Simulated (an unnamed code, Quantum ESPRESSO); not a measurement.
Entries from a set of simulations; values are calculated unless marked as measured.

## Complex bands of CsBr, caesium chloride type, lattice constant set to 4.38 Å

The structure is cubic, space group Pm-3m (No. 221). Conventional cell: a = 4.380 Å, b = 4.380 Å, c = 4.380 Å, α = 90.00°, β = 90.00°, γ = 90.00°. Nearest to Cs lie 8 Br at 3.79 Å. Nearest to Br lie 8 Cs at 3.79 Å. Farther neighbours and most contacts between anions are not listed.

```yaml
method: plane-wave DFT, PBE, GBRV ultrasoft pseudopotentials (and 2 further levels or steps)
program: Quantum ESPRESSO 7.5 and the unnamed code
settings_of_one_run: cutoff 40 Ry, fixed occupations, nbnd 12, SCF threshold 1.00e-9 Ry, gbrv-pbe-1.5 potentials, 6×6×6 k-mesh
notes: The structure was built from a prototype and need not be the compound’s stable phase. A semilocal gap is too small, often by a third to a half and by more in narrow-gap crystals, so real barriers decay faster. Spin-orbit coupling is left out; depending on the atoms that carry the levels of interest, it can split and shift them by tens to hundreds of meV.
gap_on_the_scf_mesh: 4.28 eV
smallest_kappa_at_mid_gap_among_the_four_k_points_at_the_zone_centre: 0.316 Å⁻¹
peak_of_the_smallest_kappa_in_the_stop_band_at_the_zone_centre: 0.317 Å⁻¹
peak_of_the_smallest_kappa_in_the_stop_band_at_1_over_2_0: 0.521 Å⁻¹
peak_of_the_smallest_kappa_in_the_stop_band_at_1_over_2_1_over_2: 0.365 Å⁻¹
peak_of_the_smallest_kappa_in_the_stop_band_at_1_over_4_0: 0.440 Å⁻¹
energy_of_the_peak_at_the_zone_centre_over_the_highest_filled_level: 1.84 eV
peak_at_the_zone_centre_by_dft: 0.317 Å⁻¹
```

With a gap of 4.28 eV on the mesh, the smallest κ at mid-gap among the four k points, at the zone centre is 0.316 Å⁻¹ (PBE, GBRV ultrasoft). For a barrier with the Fermi level at mid-gap the slowest state found, at the zone centre, loses a factor of ten in probability every 3.6 Å or so.

Wall times in the study that this comes from, which may hold more runs than are used here (PBE, CsBr, 2 atoms):

| program | run | k-mesh | cutoff | hardware | runs | wall time |
| --- | --- | --- | --- | --- | --- | --- |
| unnamed code | SCF and transmission | 6×6×6 | 420 eV | 2 threads of Arm Neoverse N1, overloaded host | 1 | 78 s |

Each time is that of one step. Some steps read the files of earlier runs, which need not all be listed here.

[Logs are printed without paths, hosts, clocks, repeated set-up lines and the standing remarks that a program may print on its own settings, such as how far it seeks lower states.]

[Hosts, paths, dates, database ids (printed as entryN), source tags and the programs' standing remarks are cut or masked in the printed files.]

[Maps of the electrostatic potential energy from the unnamed code leave out the sawtooth potential of an applied field or a dipole correction, so their vacuum need not be flat; planar profiles and work functions include it.]
